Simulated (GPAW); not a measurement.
**H-SiC-H chair monolayer: work function by functional and basis**

How far do functional and basis move the work function of H-SiC-H chair monolayer? Where a layer proves gapped, the work function hangs on where the smearing puts the Fermi level, and the band edges take its place.

Calculated with GPAW 26.7.0; GPAW, PAW setups; layer in a repeated cell with vacuum, relaxation of atoms and in-plane cell, in the first sound run; inputs show where later runs differ.

Report form: the programs' logs are mostly left out.

**1. The starting structure**

The cell holds 4 atoms: 2 H, 1 C and 1 Si. Its edges and angles: a = 3.086 Å, b = 3.086 Å, c = 19.113 Å, α = 90.0°, β = 90.0°, γ = 120.0°. Vacuum lies along c.

**2. Relaxation**

Forces are removed first; all later runs use this geometry.

run.py

```python
import json
import numpy as np
from ase import Atoms
from ase.filters import FrechetCellFilter
from ase.optimize import BFGS
from gpaw import GPAW, PW

slab = Atoms(
    ['H', 'C', 'Si', 'H'],
    positions=[
        [1.54275, 0.89071, 8.00000],
        [1.54275, 0.89071, 9.07000],
        [-0.00000, 1.78141, 9.69333],
        [-0.00000, 1.78141, 11.11333]],
    cell=[[3.0855, 0.0, 0.0], [-1.54275, 2.67212, 0.0], [0.0, 0.0, 19.1133]],
    pbc=[True, True, True])

slab.calc = GPAW(mode=PW(600), xc='PBE', kpts={'size': (12, 12, 1), 'gamma': True},
                 occupations={'name': 'fermi-dirac', 'width': 0.05}, nbands='200%',
                 convergence={'density': 1e-05}, maxiter=200,
                 symmetry={'tolerance': 1e-3}, txt='slab.txt')
result = {}
# The in-plane cell is free; stress needs a cell that repeats along all three vectors
path = []
opt = BFGS(FrechetCellFilter(slab, mask=[1, 1, 0, 0, 0, 1]), maxstep=0.2)
opt.attach(lambda: path.append((slab.get_potential_energy(), slab.positions.tolist(), slab.get_forces().tolist())))
result['relaxed'] = bool(opt.run(fmax=0.02, steps=45))
result['path'] = path
result['cell'] = slab.cell.tolist()
print('in-plane lattice', slab.cell.cellpar().round(4)[[0, 1, 5]])
energy = slab.get_potential_energy()
fermi = slab.calc.get_fermi_level()
v = slab.calc.get_electrostatic_potential().mean((0, 1)) - fermi
n = slab.calc.get_pseudo_density().mean((0, 1))
L = slab.cell[2, 2]
z = np.arange(len(v)) * L / len(v)
low, high = slab.positions[:, 2].min(), slab.positions[:, 2].max()
below, above = np.interp([low - 5.8, high + 5.8], z, v)
slopes = [np.interp(x, z, np.gradient(v, z)) for x in (low - 5.8, high + 5.8)]
eps = np.array([[slab.calc.get_eigenvalues(k, s) for k in range(len(slab.calc.get_ibz_k_points()))]
                for s in range(slab.calc.get_number_of_spins())]) - fermi
top, bottom = eps[eps < 0].max(), eps[eps > 0].min()
dipole = slab.get_dipole_moment()[2]
print(f'energy {energy:.4f} eV, Fermi level {fermi:.4f} eV, dipole {dipole:.5f} e A')
print(f'potential 5.8 A off the faces, from the Fermi level: lower {below:.4f} eV, upper {above:.4f} eV')
print(f'slope of the potential there: lower {slopes[0]:.5f}, upper {slopes[1]:.5f} eV/A')
print(f'nearest levels on the mesh: {top:.4f} and {bottom:.4f} eV')
print('magnetic moment', round(slab.get_magnetic_moment(), 3))
result.update(energy=energy, fermi=fermi, dipole=dipole, below=below, above=above, slopes=slopes, edges=[top, bottom],
              z=z.tolist(), v=v.tolist(), n=n.tolist(), positions=slab.positions.tolist(),
              forces=slab.get_forces(apply_constraint=False).tolist(), moments=slab.get_magnetic_moments().tolist())
json.dump(result, open('result.json', 'w'))
```

On the command line:

```sh
OMP_NUM_THREADS=1 OPENBLAS_NUM_THREADS=1 python run.py
```

Elapsed: 2.2 min, on 1 thread of Arm Neoverse V2, shared host; peak memory 0.3 GiB.

This step gave:

* dipole along the normal: -0.09957 e·Å
* levels nearest the Fermi level on the mesh: -1.965, 2.011 eV from the Fermi level

Table of electrostatic potential energy of an electron (without an applied field's), less the Fermi level, planar mean by z:

z (Å), electrostatic potential energy of an electron (without an applied field's), less the Fermi level, planar mean (eV) and a bar from the least value:
```
        0        3.4 #############################
        1        3.3 #############################
        2        3.2 #############################
        3        3.1 ############################
        4        3.0 ############################
        5        2.9 ############################
        6        2.7 ############################
        7        2.5 ###########################
        8       -0.3 #######################
        9      -14.5 
       10      -11.0 ######
       11        1.0 #########################
       12        3.9 ##############################
       13        4.1 ##############################
       14        4.0 ##############################
       15        3.9 ##############################
       16        3.8 #############################
       17        3.7 #############################
       18        3.5 #############################
       19        3.4 #############################
```

The pseudo valence density, planar mean by z:

| z (Å) | pseudo valence density, planar mean (e/Å³) |
| --- | --- |
| 5 | 1.6e-5 |
| 6 | 3.6e-4 |
| 7 | 0.00960 |
| 8 | 0.179 |
| 9 | 0.570 |
| 10 | 0.260 |
| 11 | 0.175 |
| 12 | 0.0187 |
| 13 | 8.1e-4 |
| 14 | 3.4e-5 |

The relaxation lowered the energy of the cell by 0.106 eV (energies extrapolated to zero smearing; the optimiser's log prints free energies). The largest force left on a free atom is 0.0089 eV/Å.

**3. The slab's potential**

The work function is the vacuum plateau of the electrostatic potential less the Fermi level; a dipole layer lets the two faces have plateaus of their own.

This step: GPAW, PAW setups; slab in vacuum (GPAW 26.7.0).

The cell differs from the one that the last finished run ended in (c 19.113 → 19.182 Å).

Edit run.py of step 2 so:

```diff
@@ -3,4 +3,2 @@
 from ase import Atoms
-from ase.filters import FrechetCellFilter
-from ase.optimize import BFGS
 from gpaw import GPAW, PW
@@ -10,22 +8,15 @@
     positions=[
-        [1.54275, 0.89071, 8.00000],
-        [1.54275, 0.89071, 9.07000],
-        [-0.00000, 1.78141, 9.69333],
-        [-0.00000, 1.78141, 11.11333]],
-    cell=[[3.0855, 0.0, 0.0], [-1.54275, 2.67212, 0.0], [0.0, 0.0, 19.1133]],
-    pbc=[True, True, True])
+        [1.56451, 0.90327, 8.00000],
+        [1.56451, 0.90327, 9.10794],
+        [-0.00000, 1.80654, 9.68316],
+        [-0.00000, 1.80654, 11.18235]],
+    cell=[[3.12903, 0.0, 0.0], [-1.56451, 2.70981, 0.0], [0.0, 0.0, 19.1824]],
+    pbc=[True, True, False])
 
-slab.calc = GPAW(mode=PW(600), xc='PBE', kpts={'size': (12, 12, 1), 'gamma': True},
+slab.calc = GPAW(mode=PW(500), xc='PBE', kpts={'size': (12, 12, 1), 'gamma': True},
                  occupations={'name': 'fermi-dirac', 'width': 0.05}, nbands='200%',
                  convergence={'density': 1e-05}, maxiter=200,
+                 poissonsolver={'dipolelayer': 'xy'},
                  symmetry={'tolerance': 1e-3}, txt='slab.txt')
 result = {}
-# The in-plane cell is free; stress needs a cell that repeats along all three vectors
-path = []
-opt = BFGS(FrechetCellFilter(slab, mask=[1, 1, 0, 0, 0, 1]), maxstep=0.2)
-opt.attach(lambda: path.append((slab.get_potential_energy(), slab.positions.tolist(), slab.get_forces().tolist())))
-result['relaxed'] = bool(opt.run(fmax=0.02, steps=45))
-result['path'] = path
-result['cell'] = slab.cell.tolist()
-print('in-plane lattice', slab.cell.cellpar().round(4)[[0, 1, 5]])
 energy = slab.get_potential_energy()
```

It took 14 s on 1 thread; peak memory 0.2 GiB.

Numbers from this step:

* dipole along the normal: -0.08183 e·Å
* levels nearest the Fermi level on the mesh: -1.007, 2.778 eV from the Fermi level
* upper work function: 5.252 eV
* lower work function: 3.506 eV
* upper ionisation energy: 6.259 eV

The electrostatic potential energy of an electron (without an applied field's), less the Fermi level, planar mean by z:

```csv
z (Å),"electrostatic potential energy of an electron (without an applied field's), less the Fermi level, planar mean (eV)"
0.0,4.38
0.5,3.51
1.0,3.51
1.5,3.51
2.0,3.51
2.5,3.51
3.0,3.51
3.5,3.51
4.0,3.51
4.5,3.51
5.0,3.50
5.5,3.50
6.0,3.50
6.5,3.47
7.0,3.35
7.5,2.74
8.0,0.673
8.5,-0.282
9.0,-12.9
9.5,-17.0
10.0,-10.7
10.5,-0.502
11.0,1.99
11.5,3.56
12.0,4.90
12.5,5.18
13.0,5.24
13.5,5.25
14.0,5.25
14.5,5.25
15.0,5.25
15.5,5.25
16.0,5.25
16.5,5.25
17.0,5.25
17.5,5.25
18.0,5.25
18.5,5.25
19.0,4.83
```

The pseudo valence density, planar mean by z:

z (Å), pseudo valence density, planar mean (e/Å³) and a bar from the least value:
```
     0.00      0.000 
     0.58      0.000 
     0.96      0.000 
     1.53      0.000 
     2.11      0.000 
     2.49      0.000 
     3.07      0.000 
     3.64      0.000 
     4.03      0.000 
     4.60      0.000 
     5.18      0.000 
     5.56      0.000 
     6.14      0.001 
     6.71      0.003 
     7.10      0.012 #
     7.67      0.077 ####
     8.25      0.225 ###########
     8.63      0.363 #################
     9.21      0.626 ##############################
     9.78      0.346 #################
    10.36      0.198 #########
    10.74      0.175 ########
    11.32      0.133 ######
    11.89      0.027 #
    12.28      0.008 
    12.85      0.001 
    13.43      0.000 
    13.81      0.000 
    14.39      0.000 
    14.96      0.000 
    15.35      0.000 
    15.92      0.000 
    16.50      0.000 
    16.88      0.000 
    17.46      0.000 
    18.03      0.000 
    18.42      0.000 
    18.99      0.000
```

The layer is gapped, so the Fermi level lies somewhere inside the gap, set by smearing and numerics, and these work functions are no property of the material; the band edges below the vacuum level are. The potential is flat to 1.6e-4 eV/Å where it is read, so the vacuum is wide enough.

**4. Self-consistent run: xc = "RPBE"**

The same geometry under RPBE, to see how far the functional moves the levels against the vacuum.

Edit run.py of step 3 so:

```diff
@@ -15,3 +15,3 @@
 
-slab.calc = GPAW(mode=PW(500), xc='PBE', kpts={'size': (12, 12, 1), 'gamma': True},
+slab.calc = GPAW(mode=PW(500), xc='RPBE', kpts={'size': (12, 12, 1), 'gamma': True},
                  occupations={'name': 'fermi-dirac', 'width': 0.05}, nbands='200%',
```

It took 15 s on 1 thread; peak memory 0.2 GiB.

This step gave:

* dipole along the normal: -0.08268 e·Å
* levels nearest the Fermi level on the mesh: -0.9702, 2.667 eV from the Fermi level
* upper work function: 5.231 eV
* lower work function: 3.467 eV
* upper ionisation energy: 6.201 eV

The electrostatic potential energy of an electron (without an applied field's), less the Fermi level, planar mean by z:

| z (Å) | electrostatic potential energy of an electron (without an applied field's), less the Fermi level, planar mean (eV) |
| --- | --- |
| 0.0 | 4.35 |
| 0.5 | 3.47 |
| 1.0 | 3.47 |
| 1.5 | 3.47 |
| 2.0 | 3.47 |
| 2.5 | 3.47 |
| 3.0 | 3.47 |
| 3.5 | 3.47 |
| 4.0 | 3.47 |
| 4.5 | 3.47 |
| 5.0 | 3.47 |
| 5.5 | 3.46 |
| 6.0 | 3.46 |
| 6.5 | 3.43 |
| 7.0 | 3.31 |
| 7.5 | 2.69 |
| 8.0 | 0.633 |
| 8.5 | -0.332 |
| 9.0 | -12.9 |
| 9.5 | -17.1 |
| 10.0 | -10.7 |
| 10.5 | -0.568 |
| 11.0 | 1.96 |
| 11.5 | 3.54 |
| 12.0 | 4.88 |
| 12.5 | 5.16 |
| 13.0 | 5.22 |
| 13.5 | 5.23 |
| 14.0 | 5.23 |
| 14.5 | 5.23 |
| 15.0 | 5.23 |
| 15.5 | 5.23 |
| 16.0 | 5.23 |
| 16.5 | 5.23 |
| 17.0 | 5.23 |
| 17.5 | 5.23 |
| 18.0 | 5.23 |
| 18.5 | 5.23 |
| 19.0 | 4.81 |

Pseudo valence density, planar mean against z:

z (Å), pseudo valence density, planar mean (e/Å³) and a bar from the least value:
```
     0.00      0.000 
     0.58      0.000 
     0.96      0.000 
     1.53      0.000 
     2.11      0.000 
     2.49      0.000 
     3.07      0.000 
     3.64      0.000 
     4.03      0.000 
     4.60      0.000 
     5.18      0.000 
     5.56      0.000 
     6.14      0.001 
     6.71      0.003 
     7.10      0.012 #
     7.67      0.077 ####
     8.25      0.226 ###########
     8.63      0.363 #################
     9.21      0.625 ##############################
     9.78      0.346 #################
    10.36      0.197 #########
    10.74      0.175 ########
    11.32      0.134 ######
    11.89      0.027 #
    12.28      0.008 
    12.85      0.001 
    13.43      0.000 
    13.81      0.000 
    14.39      0.000 
    14.96      0.000 
    15.35      0.000 
    15.92      0.000 
    16.50      0.000 
    16.88      0.000 
    17.46      0.000 
    18.03      0.000 
    18.42      0.000 
    18.99      0.000
```

Force by atom:

| atom | x (eV/Å) | y (eV/Å) | z (eV/Å) | size |
| --- | --- | --- | --- | --- |
| H1 | 0.000 | 0.000 | -0.033 | 0.033 |
| C2 | 0.000 | 0.000 | -0.123 | 0.123 |
| Si3 | 0.000 | 0.000 | 0.135 | 0.135 |
| H4 | 0.000 | 0.000 | 0.021 | 0.021 |

The highest filled level lies 0.970 eV under the Fermi level, so the ionisation energy from the upper face is 5.231 + 0.970 = 6.201 eV, against 6.259 eV in the base run.

**5. OptPBE vdW: xc = "optPBE-vdW"**

The same geometry under optPBE-vdW, to see how far the functional moves the levels against the vacuum (the van der Waals functionals take revPBE setups).

Edit run.py of step 4 so:

```diff
@@ -15,3 +15,3 @@
 
-slab.calc = GPAW(mode=PW(500), xc='RPBE', kpts={'size': (12, 12, 1), 'gamma': True},
+slab.calc = GPAW(mode=PW(500), xc='optPBE-vdW', kpts={'size': (12, 12, 1), 'gamma': True},
                  occupations={'name': 'fermi-dirac', 'width': 0.05}, nbands='200%',
```

Elapsed: 22 s, on 1 thread; peak memory 0.36 GiB.

This step gave:

```yaml
dipole_along_the_normal: -0.08086 e·Å
levels_nearest_the_fermi_level_on_the_mesh: -1.009, 2.335 eV from the Fermi level
upper_work_function: 5.491 eV
lower_work_function: 3.765 eV
upper_ionisation_energy: 6.499 eV
```

Electrostatic potential energy of an electron (without an applied field's), less the Fermi level, planar mean against z:

```csv
z (Å),"electrostatic potential energy of an electron (without an applied field's), less the Fermi level, planar mean (eV)"
0.0,4.63
0.5,3.77
1.0,3.77
1.5,3.77
2.0,3.77
2.5,3.77
3.0,3.77
3.5,3.77
4.0,3.77
4.5,3.76
5.0,3.76
5.5,3.76
6.0,3.76
6.5,3.73
7.0,3.59
7.5,2.94
8.0,0.800
8.5,-0.243
9.0,-12.8
9.5,-17.0
10.0,-10.7
10.5,-0.533
11.0,2.07
11.5,3.73
12.0,5.11
12.5,5.41
13.0,5.47
13.5,5.49
14.0,5.49
14.5,5.49
15.0,5.49
15.5,5.49
16.0,5.49
16.5,5.49
17.0,5.49
17.5,5.49
18.0,5.49
18.5,5.49
19.0,5.08
```

The highest filled level lies 1.01 eV under the Fermi level, so the ionisation energy from the upper face is 5.491 + 1.01 = 6.499 eV, against 6.259 eV in the base run.

**6. Self-consistent run: xc = "revPBE"**

The same geometry under revPBE, to see how far the functional moves the levels against the vacuum.

Edit run.py of step 5 so:

```diff
@@ -15,3 +15,3 @@
 
-slab.calc = GPAW(mode=PW(500), xc='optPBE-vdW', kpts={'size': (12, 12, 1), 'gamma': True},
+slab.calc = GPAW(mode=PW(500), xc='revPBE', kpts={'size': (12, 12, 1), 'gamma': True},
                  occupations={'name': 'fermi-dirac', 'width': 0.05}, nbands='200%',
```

Run time: 15 s. Hardware: 1 thread; peak memory 0.2 GiB.

Numbers from this step:

- dipole along the normal: -0.08265 e·Å
- levels nearest the Fermi level on the mesh: -0.9810, 2.729 eV from the Fermi level
- upper work function: 5.210 eV
- lower work function: 3.446 eV
- upper ionisation energy: 6.191 eV

The highest filled level lies 0.981 eV under the Fermi level, so the ionisation energy from the upper face is 5.210 + 0.981 = 6.191 eV, against 6.259 eV in the base run.

**7. Self-consistent run: xc = "LDA"**

The same geometry under LDA, to see how far the functional moves the levels against the vacuum.

Edit run.py of step 6 so:

```diff
@@ -15,3 +15,3 @@
 
-slab.calc = GPAW(mode=PW(500), xc='revPBE', kpts={'size': (12, 12, 1), 'gamma': True},
+slab.calc = GPAW(mode=PW(500), xc='LDA', kpts={'size': (12, 12, 1), 'gamma': True},
                  occupations={'name': 'fermi-dirac', 'width': 0.05}, nbands='200%',
```

It took 13 s on 1 thread; peak memory 0.19 GiB.

Numbers from this step:

```
dipole along the normal                    : -0.07969 e·Å
levels nearest the Fermi level on the mesh : -0.9653, 2.922 eV from the Fermi level
upper work function                        : 5.438 eV
lower work function                        : 3.737 eV
upper ionisation energy                    : 6.403 eV
```

Electrostatic potential energy of an electron (without an applied field's), less the Fermi level, planar mean against z:

z (Å), electrostatic potential energy of an electron (without an applied field's), less the Fermi level, planar mean (eV) and a bar from the least value:
```
        0        4.6 #############################
        1        3.7 ###########################
        2        3.7 ###########################
        3        3.7 ###########################
        4        3.7 ###########################
        5        3.7 ###########################
        6        3.7 ###########################
        7        3.6 ###########################
        8        0.9 ######################
        9      -12.6 
       10      -10.4 ####
       11        2.2 #########################
       12        5.1 #############################
       13        5.4 ##############################
       14        5.4 ##############################
       15        5.4 ##############################
       16        5.4 ##############################
       17        5.4 ##############################
       18        5.4 ##############################
       19        5.0 #############################
```

The highest filled level lies 0.965 eV under the Fermi level, so the ionisation energy from the upper face is 5.438 + 0.965 = 6.403 eV, against 6.259 eV in the base run.

(Part 1 of 2 ends here.)

[Logs are printed without paths, hosts, clocks, repeated set-up lines and the standing remarks that a program may print on its own settings, such as how far it seeks lower states.]

[Hosts, paths, dates, database ids (printed as entryN), source tags and the programs' standing remarks are cut or masked in the printed files.]
